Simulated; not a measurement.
# SiC/Hf: a contact from a semiconductor to a metal

Is SiC/Hf a contact for electrons or for holes? The semiconductor is SiC zinc blende(111), undoped, with its far face capped by hydrogen, and the metal is Hf hcp(0001), in direct contact. After relaxation the nearest pair at the metal is Hf–Si at 2.89 Å, along the normal. The common net has a side of 3.097 Å, which strains the semiconductor by +0.0 % and the metal by -3.2 %, against typed lattice constants near PBE's. The first steps treat the bulk crystals alone.

Calculated with an electronic-structure code; PBE DFT, plane waves, PAW files, in the first sound run; inputs show where later runs differ.

### Step 1. The structure

It takes space group F-43m (No. 216, cubic). The conventional cell has a = 4.380 Å, b = 4.380 Å, c = 4.380 Å, α = 90.00°, β = 90.00°, γ = 90.00°. Nearest to Si lie 4 C at 1.90 Å. C has 4 Si at 1.90 Å nearest. Farther neighbours are not listed.

### Step 2. The strained electrode, 6 atoms, electrode SiC zinc blende(111)

The electrode is held to the junction's net and relaxed along the normal; its spacing is used for the ideal lead layers.

input.yaml reads:

```yaml
crystal:
  lattice:
    - [3.097, 0.0, 0.0]
    - [-1.5485, 2.6820806755, 0.0]
    - [0.0, 0.0, 7.5866014998]
  atoms:
    - { symbol: Si, position: [0.0, 0.0, 0.0] }
    - { symbol: C, position: [0.0, 0.0, 0.25] }
    - { symbol: Si, position: [0.3333333333, 0.6666666667, 0.3333333333] }
    - { symbol: C, position: [0.3333333333, 0.6666666667, 0.5833333333] }
    - { symbol: Si, position: [0.6666666667, 0.3333333333, 0.6666666667] }
    - { symbol: C, position: [0.6666666667, 0.3333333333, 0.9166666667] }
kpoints:
  mp_grid: { grid: [12, 12, 4] }
scf:
  occupations: { method: fermi_dirac, width: 0.1 }
  max_iter: 150
hamiltonian:
  xc: pbe
relax:
  f_tol: 0.01
  max_steps: 40
  cell: { fix: [a, b, angles] }
```

Started as:

```
$ dft run input.yaml --threads 4 --pin off --max-ram 10240MiB --backend cpu --events-out ev --progress --plain --runs-dir out
```

Numbers of over 12 decimals in the logs are rounded to 6 here.

The program printed:

```text
Engine: dft, aarch64-unknown-linux-gnu
Pseudopotentials: kind: paw
Pseudopotential: Si, paw, valence charge 4, recommended cutoff 420 eV (normal), Si.paw
Pseudopotential: C, paw, valence charge 4, recommended cutoff 420 eV (normal), C.paw
Functional definition: PBE
  parameter kappa = 0.804
  parameter beta = 0.066725
  exchange = pbe_x(kappa = kappa, mu = beta*pi^2/3)
  correlation = pbe_c(beta = beta)
Crystal: 6 atoms, lattice volume = 63.017 Å³
Basis set: ecut = 420 eV, 1225 PW (Γ), exchange–correlation on 48×48×108 points (8 copies of the dense FFT grid, shifted against one another)
Bands: 18, of which v1, the nominal top of the filled ones, is band 12 counted from 1 (11 counted from 0)
Symmetry: 18 space group operations
Space group: R3m (ITA 160), of the structure as read, at distance tolerance 4.0e-5 Å
k-points: 69 of 576 (time reversal used)
Non-local potential: Si, projectors of the file, l = 0: 2, l = 1: 2, l = 2: 2
Non-local potential: C, projectors of the file, l = 0: 2, l = 1: 2, l = 2: 1
PAW form: soft (Blöchl's): semilocal exchange-correlation on the pseudo side does not see the compensation charge
PAW one-centre angular grid: Si, 110 points (default); XC on 64 Gauss nodes
PAW one-centre angular grid: C, 110 points (default); XC on 64 Gauss nodes
Initial density: superposition of atomic densities (neutral atoms: chi_scale 0, normalization atom), corrected by the library's trained network
Initial wavefunctions: pseudopotential atomic-orbital guess
Functional: x = pbe(κ = 0.804, μ = 0.219515), c = pbe(β = 0.066725)
SCF iter   1: F=—  HF=-2661.480583 eV  |F-HF|=—  |Δ(HF+E_count)|=         —  Δρ=2.38e-3  dr2=3.80e-3  ethr=1.77e-3  ⟨swp⟩=5.7  Hψ=7146  notcnv=0
preconditioner: auto → none  [insulator: Δε(μ)=1.348 eV  Ē_g=11.854 eV  σ=0.100 eV  W_gap=1.00  n_scr=4 (ndim 8)  ℏωp=22.9 eV  f_vac=0.000  D(μ)=0.00/eV (n_scr^D=0)  ε∞_Penn≈4.7]
SCF iter   2: F=—  HF=-2661.480514 eV  |F-HF|=—  |Δ(HF+E_count)|=   6.86e-5  Δρ=5.54e-4  dr2=5.85e-5  ethr=1.58e-5  ⟨swp⟩=2.3  Hψ=2590  notcnv=0
SCF iter   3: F=—  HF=-2661.480679 eV  |F-HF|=—  |Δ(HF+E_count)|=   1.65e-4  Δρ=2.58e-4  dr2=1.20e-5  ethr=2.44e-7  ⟨swp⟩=2.8  Hψ=1980  notcnv=0
iter 4 did not close the SCF: its close was put off for the readings that it lacked (scf_convergence_deferred on its scf_iter line)
SCF iter   4: F=-2661.480725 eV  HF=-2661.480725 eV  |F-HF|=1.88e-7  |Δ(HF+E_count)|=   4.61e-5  Δρ=1.36e-5  dr2=5.17e-8  ethr=5.01e-8  ⟨swp⟩=2.0  Hψ=1946  notcnv=0
iter 5 did not close the SCF: its close was put off for the readings that it lacked (scf_convergence_deferred on its scf_iter line)
SCF iter   5: F=-2661.480725 eV  HF=-2661.480725 eV  |F-HF|=7.41e-10  |Δ(HF+E_count)|=   2.12e-7  Δρ=1.49e-6  dr2=9.24e-10  ethr=2.16e-10  ⟨swp⟩=2.0  Hψ=1968  notcnv=0
SCF iter   6: F=-2661.480725 eV  HF=-2661.480725 eV  |F-HF|=3.09e-11  |Δ(HF+E_count)|=  8.72e-10  Δρ=2.40e-7  dr2=2.16e-11  ethr=3.85e-12  ⟨swp⟩=1.4  Hψ=3467  notcnv=0
SCF 1 converged in 6 iterations: F = -2661.480725 eV  dr2 = 2.16e-11
  greatest PAW one-centre occupation: 0.643 electrons in one spin orbital (limit 2), on the C atom at site 5 (counted from 0), in its partial waves of l = 0
relax step   1: F+E_penalty+E_count = -2661.48072521 eV  Δ(F+E_penalty+E_count) = +0.000e0 eV  max|allowed force component| = 6.019e-4 eV/Å  Δτ_max = 0.0000 Å  P = -0.028 GPa  Ω = 63.017 Å³  fix = [a, b, alpha, beta, gamma]  reactions: a -0.015, b -0.015 GPa  (6 SCF iters, dr2 threshold 1.00e-7 eV, accepted)
Crystal: 6 atoms, lattice volume = 63.013 Å³
Initial density: handed on by an earlier stage of this run
Initial wavefunctions: those handed on with the density
iter 1 solved again at ethr=1.37e-9 eV; its pass at ethr=3.10e-3 eV (dr2=3.29e-7 eV) is discarded
SCF iter   1: F=—  HF=-2661.480711 eV  |F-HF|=—  |Δ(HF+E_count)|=         —  Δρ=2.20e-5  dr2=3.34e-7  ethr=1.37e-9  ⟨swp⟩=2.7  Hψ=6870  notcnv=0
preconditioner: auto → none  [insulator: Δε(μ)=1.373 eV  Ē_g=11.864 eV  σ=0.100 eV  W_gap=1.00  n_scr=4 (ndim 8)  ℏωp=22.9 eV  f_vac=0.000  D(μ)=0.00/eV (n_scr^D=0)  ε∞_Penn≈4.7]
SCF iter   2: F=—  HF=-2661.480735 eV  |F-HF|=—  |Δ(HF+E_count)|=   2.39e-5  Δρ=5.92e-6  dr2=1.72e-8  ethr=1.37e-9  ⟨swp⟩=2.0  Hψ=2070  notcnv=0
iter 3 did not close the SCF: its close was put off for the readings that it lacked (scf_convergence_deferred on its scf_iter line)
SCF iter   3: F=-2661.480735 eV  HF=-2661.480735 eV  |F-HF|=8.64e-11  |Δ(HF+E_count)|=   4.45e-9  Δρ=1.91e-6  dr2=1.30e-9  ethr=7.19e-11  ⟨swp⟩=2.1  Hψ=2054  notcnv=0
iter 4 did not close the SCF: its close was put off for the readings that it lacked (scf_convergence_deferred on its scf_iter line)
SCF iter   4: F=-2661.480735 eV  HF=-2661.480735 eV  |F-HF|=1.64e-11  |Δ(HF+E_count)|=  2.50e-11  Δρ=3.09e-7  dr2=2.37e-11  ethr=5.40e-12  ⟨swp⟩=2.0  Hψ=2072  notcnv=0
iter 5 did not close the SCF: its close was put off for the readings that it lacked (scf_convergence_deferred on its scf_iter line)
SCF iter   5: F=-2661.480735 eV  HF=-2661.480735 eV  |F-HF|=9.09e-13  |Δ(HF+E_count)|=  1.86e-11  Δρ=2.91e-8  dr2=3.26e-13  ethr=1.00e-12  ⟨swp⟩=1.0  Hψ=1242  notcnv=0
iter 6 did not close the SCF: its close was put off for the readings that it lacked (scf_convergence_deferred on its scf_iter line)
SCF iter   6: F=-2661.480735 eV  HF=-2661.480735 eV  |F-HF|=4.55e-13  |Δ(HF+E_count)|=  4.55e-13  Δρ=5.73e-9  dr2=1.10e-14  ethr=1.00e-12  ⟨swp⟩=1.0  Hψ=1242  notcnv=0
SCF iter   7: F=-2661.480735 eV  HF=-2661.480735 eV  |F-HF|=0.00e0  |Δ(HF+E_count)|=  1.36e-12  Δρ=1.24e-9  dr2=7.56e-16  ethr=1.00e-12  ⟨swp⟩=1.0  Hψ=2760  notcnv=0
SCF 2 converged in 7 iterations: F = -2661.480735 eV  dr2 = 7.56e-16
relax step   2: F+E_penalty+E_count = -2661.48073472 eV  Δ(F+E_penalty+E_count) = -9.504e-6 eV  max|allowed force component| = 1.022e-3 eV/Å  Δτ_max = 0.0000 Å  P = -0.011 GPa  Ω = 63.013 Å³  energy of the carried Pulay correction = +8.637e-6 eV  fix = [a, b, alpha, beta, gamma]  reactions: a -0.010, b -0.010 GPa  (7 SCF iters, dr2 threshold 7.10e-9 eV, accepted)
Initial wavefunctions: pseudopotential atomic-orbital guess (no wavefunctions were taken with the density)
iter 1 solved again at ethr=7.88e-8 eV; its pass at ethr=3.10e-3 eV (dr2=1.89e-5 eV) is discarded
SCF iter   1: F=—  HF=-2661.480711 eV  |F-HF|=—  |Δ(HF+E_count)|=         —  Δρ=4.10e-6  dr2=4.73e-9  ethr=7.88e-8  ⟨swp⟩=3.0  Hψ=10492  notcnv=0
eigensolver tolerance schedule: the retry pair's looser diagonalisation over-reported the residual by 3996.91 of it (diagonalisation noise at 0.11 of the residual, at the tolerance the schedule requests for it); recorded, not acted on — ethr = c·dr2/N_el stays at c = 1.0e-1
SCF iter   2: F=—  HF=-2661.480735 eV  |F-HF|=—  |Δ(HF+E_count)|=   2.40e-5  Δρ=2.24e-6  dr2=1.79e-9  ethr=1.97e-11  ⟨swp⟩=3.0  Hψ=2815  notcnv=0
SCF iter   3: F=—  HF=-2661.480735 eV  |F-HF|=—  |Δ(HF+E_count)|=  2.13e-10  Δρ=1.44e-6  dr2=6.54e-10  ethr=7.44e-12  ⟨swp⟩=1.0  Hψ=1242  notcnv=0
SCF iter   4: F=—  HF=-2661.480735 eV  |F-HF|=—  |Δ(HF+E_count)|=  4.27e-11  Δρ=9.20e-7  dr2=2.44e-10  ethr=2.73e-12  ⟨swp⟩=1.0  Hψ=1242  notcnv=0
SCF iter   5: F=—  HF=-2661.480735 eV  |F-HF|=—  |Δ(HF+E_count)|=  1.82e-12  Δρ=7.00e-7  dr2=1.37e-10  ethr=1.02e-12  ⟨swp⟩=1.0  Hψ=1242  notcnv=0
SCF iter   6: F=—  HF=-2661.480735 eV  |F-HF|=—  |Δ(HF+E_count)|=  9.09e-13  Δρ=5.39e-7  dr2=8.16e-11  ethr=1.00e-12  ⟨swp⟩=1.0  Hψ=1242  notcnv=0
iter 7 did not close the SCF: its close was put off for the readings that it lacked (scf_convergence_deferred on its scf_iter line)
SCF iter   7: F=-2661.480735 eV  HF=-2661.480735 eV  |F-HF|=1.82e-12  |Δ(HF+E_count)|=  9.09e-13  Δρ=2.86e-7  dr2=2.31e-11  ethr=1.00e-12  ⟨swp⟩=1.0  Hψ=1242  notcnv=0
iter 8 did not close the SCF: its close was put off for the readings that it lacked (scf_convergence_deferred on its scf_iter line)
SCF iter   8: F=-2661.480735 eV  HF=-2661.480735 eV  |F-HF|=4.55e-13  |Δ(HF+E_count)|=  9.09e-13  Δρ=1.04e-7  dr2=3.04e-12  ethr=1.00e-12  ⟨swp⟩=1.0  Hψ=1242  notcnv=0
iter 9 did not close the SCF: its close was put off for the readings that it lacked (scf_convergence_deferred on its scf_iter line)
SCF iter   9: F=-2661.480735 eV  HF=-2661.480735 eV  |F-HF|=4.55e-13  |Δ(HF+E_count)|=  9.09e-13  Δρ=3.64e-8  dr2=3.63e-13  ethr=1.00e-12  ⟨swp⟩=1.0  Hψ=1242  notcnv=0
iter 10 did not close the SCF: its close was put off for the readings that it lacked (scf_convergence_deferred on its scf_iter line)
SCF iter  10: F=-2661.480735 eV  HF=-2661.480735 eV  |F-HF|=1.36e-12  |Δ(HF+E_count)|=  4.55e-13  Δρ=3.81e-10  dr2=8.67e-17  ethr=1.00e-12  ⟨swp⟩=1.0  Hψ=1242  notcnv=0
SCF iter  11: F=-2661.480735 eV  HF=-2661.480735 eV  |F-HF|=9.09e-13  |Δ(HF+E_count)|=  9.09e-13  Δρ=4.02e-10  dr2=8.26e-17  ethr=1.00e-12  ⟨swp⟩=1.0  Hψ=2766  notcnv=0
SCF 3 converged in 11 iterations: F = -2661.480735 eV  dr2 = 8.26e-17
relax step   3: F+E_penalty+E_count = -2661.48073472 eV  Δ(F+E_penalty+E_count) = +2.274e-12 eV  max|allowed force component| = 1.022e-3 eV/Å  Δτ_max = 0.0000 Å  P = -0.012 GPa  Ω = 63.013 Å³  fix = [a, b, alpha, beta, gamma]  reactions: a -0.011, b -0.011 GPa  stress off target by 1.37e-2 GPa on what of the cell is left free  SCF on the basis re-selected at this cell (its energy is not comparable with the rows above)  (11 SCF iters)
basis re-selected at this cell: Δ(F+E_penalty+E_count) = +2.274e-12 eV, ΔP = -0.000 GPa vs the last step (what re-selecting the basis moved, of the pressure what is left beyond the Pulay correction that the steps carried, after the strain that the cell walked since its last selection, with what the two solves' SCF thresholds leave and, on support functions, any second-order correction that the steps lacked; it is no  [...]
SCF converged after 11 iterations
Free energy (F): -2661.480735 eV
Harris-Foulkes:  -2661.480735 eV  (|F-HF|=9.09e-13)
Internal energy: -2661.480680 eV  (E = F + TS)
E sigma→0 (E₀):  -2661.480708 eV
Entropy (-TS):   -0.000054 eV (-0.009 meV/atom)
Fermi energy:    10.071551 eV
--- Per-component energies (eV) ---
  E_band       = 82.509951
  E_kinetic    = 404.742827
  E_local      = -315.956988  (includes V_loc(G=0)·N_el)
  E_nonlocal   = 154.990211
  E_hartree    = 96.611039
  E_xc         = -315.708293
  E_vxc        = -327.066085  (∫ρ·V_xc dr)
  E_paw        = -1836.062422  (= ΣΔE_a)
  E_vpaw       = -27.422126  (= ΣTr[D̂ρ^β])
  E_aug_tail   = 0.000034  (compensation charges beyond the density's cutoff)
  E_ewald      = -850.097088
  E_smearing   = -0.000054  (= −TS)
  E_closure    = 0.000000  (closes the sum)
  Σ components = -2661.480735   (vs F -2661.480735, Δ=0.00e0)
--- Forces (eV/Å), atoms counted from 1 ---
  atom   1  Si    -0.00000000     0.00000000     0.00102225
  atom   2  C      0.00000000    -0.00000000    -0.00102214
  atom   3  Si    -0.00000000     0.00000000     0.00102225
  atom   4  C      0.00000000    -0.00000000    -0.00102214
  atom   5  Si    -0.00000000     0.00000000     0.00102225
  atom   6  C      0.00000000    -0.00000000    -0.00102214
  max |Σ_I F_I| component: 3.54e-7 eV/Å
--- Stress (GPa, compression-positive) ---
       -0.010601       0.000000      -0.000000
        0.000000      -0.010601      -0.000000
       -0.000000      -0.000000      -0.013740
  P = ⅓ Tr σ = -0.0116 GPa (-0.116 kbar)
--- Relaxed structure (2 steps of the walk, 2 accepted, 1 SCFs on fresh bases) ---
  F+E_penalty+E_count = -2661.48073472 eV   max|allowed force component| = 1.022e-3 eV/Å   (the final SCF, on the basis selected at the relaxed cell)
  cell:  # Å, volume = 63.0125 Å³
    - [3.097000, 0, 0]
    - [-1.548500, 2.682081, 0]
    - [0, 0, 7.586017]
  atoms:
    - { symbol: Si, position: [0, 0, -3.873759538431512e-6] }
    - { symbol: C, position: [0, 0, 0.250004] }
    - { symbol: Si, position: [0.333333, 0.666667, 0.333329] }
    - { symbol: C, position: [0.333333, 0.666667, 0.583337] }
    - { symbol: Si, position: [0.666667, 0.333333, 0.666663] }
    - { symbol: C, position: [0.666667, 0.333333, 0.916671] }
```

Wall time 10 s (4 threads of Arm Neoverse N1, shared host); peak memory 0.43 GiB.

Little changed from the start: no atom moved by 0.005 Å and no cell edge by 0.1 %.

Numbers from this step:

```
free energy  : -2661.4807 eV
Fermi energy : 10.07 eV
pressure     : -0.01165 GPa
```

### Step 3. Layer spacing of the electrode, 2 atoms, electrode Hf hcp(0001)

System of this step: Hf. The structure is hexagonal, space group P6_3/mmc (No. 194). Conventional cell: a = 3.097 Å, b = 3.097 Å, c = 5.164 Å, α = 90.00°, β = 90.00°, γ = 120.00°. Hf has 12 Hf at 3.10 to 3.14 Å nearest.

The electrode is held to the junction's net and relaxed along the normal; its spacing is used for the ideal lead layers.

input.yaml, the sections that differ from step 2:

```yaml
crystal:
  lattice:
    - [3.097, 0.0, 0.0]
    - [-1.5485, 2.6820806755, 0.0]
    - [0.0, 0.0, 5.1637828125]
  atoms:
    - { symbol: Hf, position: [0.0, 0.0, 0.0] }
    - { symbol: Hf, position: [0.3333333333, 0.6666666667, 0.5] }
kpoints:
  mp_grid: { grid: [12, 12, 6] }
# scf, hamiltonian, relax: as in step 2
```

The program printed:

```text
[...]
Crystal: 2 atoms, lattice volume = 42.892 Å³
Basis set: ecut = 420 eV, 833 PW (Γ), exchange–correlation on 48×48×72 points (8 copies of the dense FFT grid, shifted against one another)
Bands: 32, of which v1, the nominal top of the filled ones, is band 26 counted from 1 (25 counted from 0)
Symmetry: 24 space group operations
[...]
k-points: 76 of 864
[...]
SCF iter   1: F=—  HF=-31442.681874 eV  |F-HF|=—  |Δ(HF+E_count)|=         —  Δρ=3.05e-3  dr2=1.90e-3  ethr=1.77e-3  ⟨swp⟩=4.4  Hψ=8009  notcnv=0
[...]
SCF iter   6: F=-31442.682110 eV  HF=-31442.682110 eV  |F-HF|=7.49e-10  |Δ(HF+E_count)|=   3.29e-7  Δρ=1.27e-5  dr2=3.70e-8  ethr=1.92e-10  ⟨swp⟩=5.0  Hψ=9736  notcnv=0
SCF 1 converged in 6 iterations: F = -31442.682110 eV  dr2 = 3.70e-8
[...]
relax step   1: F+E_penalty+E_count = -31442.68210953 eV  Δ(F+E_penalty+E_count) = +0.000e0 eV  max|allowed force component| = 1.203e-16 eV/Å  Δτ_max = 0.0000 Å  P = +5.771 GPa  Ω = 42.892 Å³  fix = [a, b, alpha, beta, gamma]  reactions: a +7.989, b +7.989 GPa  (6 SCF iters, dr2 threshold 1.00e-7 eV, accepted)
Crystal: 2 atoms, lattice volume = 43.425 Å³
Basis set: ecut = 420 eV, 869 PW (Γ), exchange–correlation on 48×48×72 points (8 copies of the dense FFT grid, shifted against one another)
[...]
SCF iter   5: F=-31442.682272 eV  HF=-31442.682272 eV  |F-HF|=1.37e-9  |Δ(HF+E_count)|=   3.50e-7  Δρ=9.31e-6  dr2=2.52e-8  ethr=3.85e-10  ⟨swp⟩=4.5  Hψ=9115  notcnv=0
SCF 2 converged in 5 iterations: F = -31442.682272 eV  dr2 = 2.52e-8
relax step   2: F+E_penalty+E_count = -31442.68227229 eV  Δ(F+E_penalty+E_count) = -1.628e-4 eV  max|allowed force component| = 5.227e-16 eV/Å  Δτ_max = 0.0000 Å  P = +4.279 GPa  Ω = 43.425 Å³  energy of the carried Pulay correction = -1.584e-4 eV  fix = [a, b, alpha, beta, gamma]  reactions: a +6.971, b +6.971 GPa  (5 SCF iters, dr2 threshold 2.00e-7 eV, accepted)
Crystal: 2 atoms, lattice volume = 43.184 Å³
[...]
SCF iter   4: F=-31442.683201 eV  HF=-31442.683202 eV  |F-HF|=1.09e-7  |Δ(HF+E_count)|=   1.73e-6  Δρ=2.91e-5  dr2=1.96e-7  ethr=3.85e-10  ⟨swp⟩=3.3  Hψ=11333  notcnv=0
SCF 3 converged in 4 iterations: F = -31442.683201 eV  dr2 = 1.96e-7
relax step   3: F+E_penalty+E_count = -31442.68320148 eV  Δ(F+E_penalty+E_count) = -9.292e-4 eV  max|allowed force component| = 7.401e-17 eV/Å  Δτ_max = 0.0000 Å  P = +4.942 GPa  Ω = 43.184 Å³  energy of the carried Pulay correction = -8.690e-5 eV  fix = [a, b, alpha, beta, gamma]  reactions: a +7.427, b +7.427 GPa  (4 SCF iters, dr2 threshold 2.00e-7 eV, accepted)
[...]
SCF iter   7: F=-31442.683288 eV  HF=-31442.683288 eV  |F-HF|=7.28e-12  |Δ(HF+E_count)|=    0.00e0  Δρ=1.52e-8  dr2=8.13e-14  ethr=1.00e-12  ⟨swp⟩=5.5  Hψ=11140  notcnv=0
SCF 4 converged in 7 iterations: F = -31442.683288 eV  dr2 = 8.13e-14
relax step   4: F+E_penalty+E_count = -31442.68328787 eV  Δ(F+E_penalty+E_count) = -8.639e-5 eV  max|allowed force component| = 3.238e-17 eV/Å  Δτ_max = 0.0000 Å  P = +4.942 GPa  Ω = 43.184 Å³  fix = [a, b, alpha, beta, gamma]  reactions: a +7.427, b +7.427 GPa  stress off target by 2.68e-2 GPa on what of the cell is left free  SCF on the basis re-selected at this cell (its energy is not comparable with the rows above)  (7 SCF iters)
basis re-selected at this cell: Δ(F+E_penalty+E_count) = -8.639e-5 eV, ΔP = +0.000 GPa vs the last step (what re-selecting the basis moved, of the pressure what is left beyond the Pulay correction that the steps carried, after the strain that the cell walked since its last selection, with what the two solves' SCF thresholds leave and, on support functions, any second-order correction that the steps lacked; it is no m [...]
SCF converged after 7 iterations
Free energy (F): -31442.683288 eV
[...]
Internal energy: -31442.623834 eV  (E = F + TS)
E sigma→0 (E₀):  -31442.653561 eV
Entropy (-TS):   -0.059454 eV (-29.727 meV/atom)
Fermi energy:    20.649192 eV
[...]
--- Stress (GPa, compression-positive) ---
        7.426951       0.000000       0.000000
        0.000000       7.426951       0.000000
        0.000000       0.000000      -0.026826
  P = ⅓ Tr σ = 4.9424 GPa (49.424 kbar)
--- Relaxed structure (3 steps of the walk, 3 accepted, 1 SCFs on fresh bases) ---
[...]
cell:  # Å, volume = 43.1840 Å³
    - [3.097000, 0, 0]
    - [-1.548500, 2.682081, 0]
    - [0, 0, 5.198882]
  atoms:
    - { symbol: Hf, position: [9.251858539620026e-18, -5.0885221963063406e-17, 0] }
    - { symbol: Hf, position: [0.333333, 0.666667, 0.5] }
```

The job ended after 8.6 s (4 threads; peak memory 0.4 GiB).

Relaxation path:

```
step  energy less that of the first step (eV)  largest force component (eV/Å)  pressure (GPa)  volume (Å³)
   1                                   0.0000                          0.0000            5.77        42.89
   2                                  -0.0002                          0.0000            4.28        43.43
   3                                  -0.0011                          0.0000            4.94        43.18
  4*                                  -0.0012                          0.0000            4.94        43.18
```

Relaxation steps marked * repeat the geometry before them on a plane-wave basis chosen anew for their cell, so energy and pressure can jump there.

The run keeps the 24 symmetry operations that it works with, so distortions that break them were not tested.

```csv
"conventional cell, symmetrised",before,after,change
a (Å),3.097,3.097,-0.0 %
b (Å),3.097,3.097,-0.0 %
c (Å),5.164,5.199,+0.7 %
volume (Å³/atom),21.45,21.59,+0.7 %
```

Final coordinates:

```
Hf
1.0
     3.09700    0.00000    0.00000
    -1.54850    2.68208    0.00000
     0.00000    0.00000    5.19888
Hf
2
Cartesian
  0.0000 0.0000 0.0000
  0.0000 1.7881 2.5994
```

This step gave:

* free energy: -31442.6833 eV
* Fermi energy: 20.65 eV
* pressure: 4.942 GPa

The cell grew by 0.7 % in volume.

[end of part 1 of 5]

[Logs are printed without paths, hosts, clocks, repeated set-up lines and the standing remarks that a program may print on its own settings, such as how far it seeks lower states.]

[Hosts, paths, dates, database ids (printed as entryN), source tags and the programs' standing remarks are cut or masked in the printed files.]
